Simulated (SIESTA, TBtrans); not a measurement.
# Green-function transport: 21 atomic layers of GaAs(001), As-terminated, between Ag(100) leads (relaxed at zero bias, lead layers held), part 2 of 2

Which level of theory is enough for the transmission of 21 atomic layers of GaAs(001), As-terminated, between Ag(100) leads (relaxed at zero bias, lead layers held)? The current runs along the third cell vector; the first and last atoms are layers of the leads.

SIESTA 5.4.2 and TBtrans 5.4.2; PBE, numerical atomic orbitals (DZP), PseudoDojo norm-conserving files converted to PSML; other levels are named step by step (the session's first sound run).

So far, transmission at the Fermi level: step 5 (transmission at zero bias, case PBE, DZP, periodic) 0.0162. Also open channels of the lead: step 5 1.83.

## 6. Self-consistent junction, 0 V, case basis SZP

This step: PBE, numerical atomic orbitals (SZP), PseudoDojo norm-conserving files converted to PSML; periodic run of the junction (SIESTA 5.4.2).

Changed here: basis SZP. A smaller basis is cheaper as a rule and a larger one more complete; the conductance shows what that is worth. The electrode was run again at this level first.

File DEV.fdf:

```
SystemLabel DEV
NumberOfAtoms 47
NumberOfSpecies 3
%block ChemicalSpeciesLabel
  1 47 Ag
  2 33 As
  3 31 Ga
%endblock ChemicalSpeciesLabel
LatticeConstant 1.0 Ang
%block LatticeVectors
  4.150000 0.000000 0.000000
  0.000000 4.150000 0.000000
  0.000000 0.000000 56.631819
%endblock LatticeVectors
AtomicCoordinatesFormat Ang
%block AtomicCoordinatesAndAtomicSpecies
  0.000000 0.000000 1.037500 1
  2.075000 2.075000 1.037500 1
  2.075000 0.000000 3.112500 1
  0.000000 2.075000 3.112500 1
  0.000000 0.000000 5.187500 1
  2.075000 2.075000 5.187500 1
  2.075000 0.000000 7.262500 1
  0.000000 2.075000 7.262500 1
  -0.000000 0.000000 9.316346 1
  2.075000 2.075000 9.307725 1
  2.075000 0.000000 11.261435 1
  0.000000 2.075000 11.502801 1
  0.000000 0.000000 13.204476 2
  2.075000 -0.000000 14.639157 3
  2.075000 2.075000 16.028198 2
  -0.000000 2.075000 17.421599 3
  0.000000 0.000000 18.819744 2
  2.075000 0.000000 20.227352 3
  2.075000 2.075000 21.632502 2
  0.000000 2.075000 23.044052 3
  -0.000000 -0.000000 24.453302 2
  2.075000 -0.000000 25.867764 3
  2.075000 2.075000 27.281630 2
  0.000000 2.075000 28.692368 3
  -0.000000 -0.000000 30.104073 2
  2.075000 0.000000 31.510799 3
  2.075000 2.075000 32.919505 2
  -0.000000 2.075000 34.325231 3
  -0.000000 -0.000000 35.733461 2
  2.075000 -0.000000 37.135018 3
  2.075000 2.075000 38.529751 2
  0.000000 2.075000 39.920176 3
  -0.000000 -0.000000 41.354863 2
  2.075000 0.000000 43.053939 1
  0.000000 2.075000 43.293103 1
  0.000000 -0.000000 45.239738 1
  2.075000 2.075000 45.248707 1
  2.075000 -0.000000 47.305056 1
  -0.000000 2.075000 47.309814 1
  0.000000 0.000000 49.369319 1
  2.075000 2.075000 49.369319 1
  2.075000 0.000000 51.444319 1
  0.000000 2.075000 51.444319 1
  0.000000 0.000000 53.519319 1
  2.075000 2.075000 53.519319 1
  2.075000 0.000000 55.594319 1
  0.000000 2.075000 55.594319 1
%endblock AtomicCoordinatesAndAtomicSpecies
XC.Functional GGA
XC.Authors PBE
PAO.BasisSize SZP
PAO.EnergyShift 0.01 Ry
PAO.SplitNorm 0.15
Mesh.Cutoff 300 Ry
ElectronicTemperature 300 K
Spin non-polarized
MaxSCFIterations 200
SCF.MustConverge true
SCF.DM.Tolerance 0.0001
SCF.H.Tolerance 0.001 eV
SCF.Mixer.Method Pulay
SCF.Mixer.Weight 0.05
SCF.Mixer.History 10
WriteMullikenPop 1
%block kgrid.MonkhorstPack
  6 0 0 0.0
  0 6 0 0.0
  0 0 2 0.0
%endblock kgrid.MonkhorstPack
%block TS.Elecs
  Left
  Right
%endblock TS.Elecs
%block TS.Elec.Left
  HS ELEC.TSHS
  DM-init bulk
  chemical-potential Left
  semi-inf-direction -A3
  electrode-position 1
  bulk true
  Eta 0.0001 eV
  Out-of-core true
  tbt.Out-of-core false
%endblock TS.Elec.Left
%block TS.Elec.Right
  HS ELEC.TSHS
  DM-init bulk
  chemical-potential Right
  semi-inf-direction +A3
  electrode-position end -1
  bulk true
  Eta 0.0001 eV
  Out-of-core true
  tbt.Out-of-core false
%endblock TS.Elec.Right
%block TS.ChemPots
  Left
  Right
%endblock TS.ChemPots
%block TS.ChemPot.Left
  mu V/2
  contour.eq
    begin
      C-Left
      T-Left
    end
%endblock TS.ChemPot.Left
%block TS.Contour.C-Left
  part circle
  from -110.0 eV + V/2 to -10 kT + V/2
  points 40
  method g-legendre
%endblock TS.Contour.C-Left
%block TS.Contour.T-Left
  part tail
  from prev to inf
  points 10
  method g-fermi
%endblock TS.Contour.T-Left
%block TS.ChemPot.Right
  mu -V/2
  contour.eq
    begin
      C-Right
      T-Right
    end
%endblock TS.ChemPot.Right
%block TS.Contour.C-Right
  part circle
  from -110.0 eV - V/2 to -10 kT - V/2
  points 40
  method g-legendre
%endblock TS.Contour.C-Right
%block TS.Contour.T-Right
  part tail
  from prev to inf
  points 10
  method g-fermi
%endblock TS.Contour.T-Right
TS.Elecs.Neglect.Principal true
TS.Contours.Eq.Pole 2.5 eV
%block TS.Contours.nEq
  neq
%endblock TS.Contours.nEq
%block TS.Contour.nEq.neq
  part line
  from -|V|/2 - 5 kT to |V|/2 + 5 kT
  delta 0.02 eV
  method mid-rule
%endblock TS.Contour.nEq.neq
Diag.ParallelOverK true
SaveElectrostaticPotential true
DM.UseSaveDM true
SolutionMethod diagon
TS.HS.Save true
```

The run is started by

```console
$ OMP_NUM_THREADS=1 mpirun -n 4 siesta DEV.fdf > szp.scf0.out
```

It took 6.7 min on 4 MPI ranks of Arm Neoverse V2, shared host; peak memory 1.7 GiB.

Numbers from this step:

| Quantity | Value |
| --- | --- |
| free energy | -162174.3408 eV |
| Fermi energy | -3.057 eV |
| orbitals | 632 |
| lead step | -0.01011 eV |

Counted from each run's Fermi level, the end layer's on-site energies lie 0.010 eV from those of the bulk electrode, a small step on average. The largest force on an atom between the electrode layers is 0.54 eV/Å.

## 7. T(E) at 0 V, case basis SZP

This step: PBE, numerical atomic orbitals (SZP), PseudoDojo norm-conserving files converted to PSML; Hamiltonian of the periodic cell between leads' self-energies (TBtrans 5.4.2).

File TBT.fdf:

```
TS.Voltage 0 eV
TBT.HS DEV.TSHS
%block TBT.k
  8 0 0 0.0
  0 8 0 0.0
  0 0 1 0.0
%endblock TBT.k
%block TBT.Contour.line
  from -1.02 eV to 1.02 eV
  delta 0.04 eV
  method mid-rule
%endblock TBT.Contour.line
TBT.T.Bulk true
TBT.DOS.Gf true
TBT.T.Eig 3
TBT.Elecs.Eta 0.0001 eV
%include DEV.fdf
```

The run is started by

```console
$ OMP_NUM_THREADS=1 mpirun -n 4 tbtrans TBT.fdf > szp.tbt0.out
```

It took 54 s on 4 MPI ranks; peak memory 0.27 GiB.

Numbers from this step:

```yaml
transmission_at_the_fermi_level: 0.01524
conductance: 0.01528 G₀
conductance_per_area: 6.87e12 S/m²
thermopower: 4.515 μV/K
```

One spin. Transmission against energy, zero at the Fermi level:

```csv
energy (eV),transmission
-1.000,0.113
-0.920,0.0947
-0.800,0.0257
-0.720,0.0466
-0.680,0.0879
-0.600,0.0602
-0.520,0.0217
-0.440,0.0133
-0.320,0.0158
-0.240,0.0233
-0.160,0.0171
-0.040,0.0157
0.000,0.0152
0.040,0.0149
0.160,0.0143
0.240,0.0146
0.320,0.0155
0.440,0.0179
0.520,0.0205
0.600,0.0252
0.720,0.0439
0.800,0.0780
0.920,0.162
1.000,0.193
```

The conductance is 0.0153 G0, 5.9 % under that of the case PBE, DZP, periodic. The largest eigenchannels at the Fermi level pass 0.015 and 1.6e-4 (means over the transverse mesh). The thermopower is positive, since T(E) falls through the Fermi level. A single transverse k-point gives 96 % of T at the Fermi level, so the value hangs on the mesh. Per area that is a resistance of 0.146 Ω µm².

## 8. The ladder of levels

This step: transmission of one junction over levels of basis, functional and code, with cost (SIESTA post-processed).

The levels are set side by side. They share one geometry, unless a row names other leads, so they differ by the settings that each row names.

Times from shared hosts. Ladder, by row:

```csv
level,program,"T at E_F, sum over listed spins",conductance (G0),r.m.s. of T(E) from the first row,"core-minutes, all zero-bias steps"
"PBE, DZP, periodic",TBtrans,0.01622,0.01623,0,79.05
basis SZP,TBtrans,0.01524,0.01528,0.01231,30.85
```

1e-10 stands for smaller values and for energies where a level's lead has no channel. Table of transmission by energy, zero at the Fermi level:

```csv
energy (eV),"PBE, DZP, periodic",basis SZP
-1.000,0.134,0.113
-0.960,0.122,0.0994
-0.880,0.101,0.0799
-0.840,0.0533,0.0283
-0.800,0.0273,0.0257
-0.720,0.0421,0.0466
-0.680,0.0609,0.0879
-0.640,0.0720,0.0521
-0.560,0.0664,0.0524
-0.520,0.0313,0.0217
-0.440,0.0127,0.0133
-0.400,0.0124,0.0134
-0.360,0.0131,0.0141
-0.280,0.0236,0.0263
-0.240,0.0257,0.0233
-0.200,0.0206,0.0177
-0.120,0.0170,0.0166
-0.080,0.0167,0.0161
-0.040,0.0165,0.0157
0.000,0.0162,0.0152
0.040,0.0160,0.0149
0.080,0.0158,0.0146
0.120,0.0157,0.0144
0.200,0.0158,0.0144
0.240,0.0161,0.0146
0.280,0.0165,0.0150
0.360,0.0178,0.0162
0.400,0.0189,0.0170
0.440,0.0202,0.0179
0.520,0.0244,0.0205
0.560,0.0278,0.0225
0.640,0.0391,0.0291
0.680,0.0485,0.0350
0.720,0.0621,0.0439
0.800,0.103,0.0780
0.840,0.128,0.104
0.880,0.157,0.131
0.960,0.200,0.184
1.000,0.214,0.193
```

## 9. What came out

- conductance, PBE, DZP, periodic: 0.0162 G₀
- conductance, basis SZP: 0.0153 G₀
- largest force component left on a free atom in the relaxation shown, at its settings: 0.0870 eV/Å

What this shows: The conductance is 0.0162 G0 by PBE, DZP, periodic and spans 0.0153 (basis SZP) to 0.0162 G0 (PBE, DZP, periodic) over the 2 levels of the ladder counted here; side tests aren't counted. So the choice hardly matters here. In the case PBE, DZP, periodic the junction passes 0.89 % of what the lead's channels allow. Among rungs that give a conductance the cost spans 31 to 79 core-minutes on shared hosts, where costs within about 30 % count as alike and the number of cycles enters too; among the ladder's rungs the cheapest within 10 % of the conductance by PBE, DZP, periodic is basis SZP, a match at the Fermi level that need not hold over the whole curve. The transverse mesh and the energy step were not refined, so the conductance is not shown to be converged. The barrier is strained to the lead's lattice, with one termination and registry; semilocal functionals give it too small a gap. Of the session's 8 records, 1 is not shown: repeated electrode runs and relaxations, cycles of the same form as earlier ones, some side tests of settings, or summaries that rest on unsound runs.

[Logs are printed without paths, hosts, clocks, repeated set-up lines and the standing remarks that a program may print on its own settings, such as how far it seeks lower states.]

[Hosts, paths, dates, database ids (printed as entryN), source tags and the programs' standing remarks are cut or masked in the printed files.]
